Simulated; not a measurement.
**InP: polytypes and their gaps**

Polytypes differ only in how the bilayers stack. How do gap and energy follow the share h of hexagonal layers?

Calculated with an electronic-structure code, PBEsol, PAW files of the set soft_1, cutoff 600 eV, Fermi–Dirac smearing 0.02 eV, k-mesh 10×10×10, no spin polarisation, no spin-orbit coupling in one row; meshes follow the cell at fixed spacing.

| polytype | h | atoms | space group | in-plane a (Å) | gap (eV) | lowest empty level | energy above the first row (meV a formula unit) |
| --- | --- | --- | --- | --- | --- | --- | --- |
| 3C | 0 | 2 | F-43m | 4.1570 | 0.565 | at Γ | 0.0 |
| 8H | 0.25 | 16 | P6_3mc | 4.1551 | 0.580 | at Γ | 2.1 |
| 6H | 0.3333 | 12 | P6_3mc | 4.1542 | 0.586 | at Γ | 2.9 |
| 4H | 0.5 | 8 | P6_3mc | 4.1528 | 0.600 | at Γ | 4.4 |
| 9R | 0.6667 | 6 | R3m | 4.1515 | 0.608 | at Γ | 6.1 |
| 2H | 1 | 4 | P6_3mc | 4.1490 | 0.631 | at Γ | 9.8 |

**Question.** Estimate the gap at h = 0.4, a row left out above.

The gap is fitted as a line in h, over h = 0, 0.25, 0.3333 and 0.5. Rows of larger h or with the lowest empty level of another kind are set aside; among the rest its place may still shift.

A straight line through the 4 rows: the means are 0.2708 for h and 0.5827 for the gap, Σ(Δx)² = 0.1302 and ΣΔxΔy = 0.009021, so the slope is 0.009021/0.1302 = 0.06928 and the intercept 0.5827 − (0.06928)(0.2708) = 0.564.

The line gives 0.592 eV. The run itself gives 0.591 eV, so the estimate misses by 0.001 eV, a rounding's worth.

With the withheld row included, the lowest energy is at h = 0, and all rows lie within 9.8 meV a formula unit; the meshes differ from cell to cell, so differences of a meV or two aren't resolved. Semilocal functionals give gaps that are too small, and the error differs from valley to valley, so the order of close valleys can be wrong too. Spin-orbit coupling, left out here, splits the valence top by 0.1 eV or more with such elements and lowers the gap.

Measured cost of this study's runs, whether or not they are used above (cell relaxation and bands, PBEsol, InP, cutoff 600 eV), on shared hosts:

| atoms | k-mesh | hardware | wall time |
| --- | --- | --- | --- |
| 2 | 10×10×10 | 4 threads of Arm Neoverse V2 | 6.5 s |
| 16 | 9×9×2 | 4 threads of Arm Neoverse V2 | 4.2 min |
| 12 | 9×9×2 | 4 threads of Arm Neoverse V1 | 2 min |
| 10 | 9×9×9 | 4 threads of Arm Neoverse V1 | 4 min |
| 8 | 9×9×3 | 4 threads of Arm Neoverse V2 | 40 s |
| 6 | 9×9×9 | 4 threads of Arm Neoverse V2 | 72 s |
| 4 | 9×9×5 | 4 threads of Arm Neoverse V2 | 15 s |
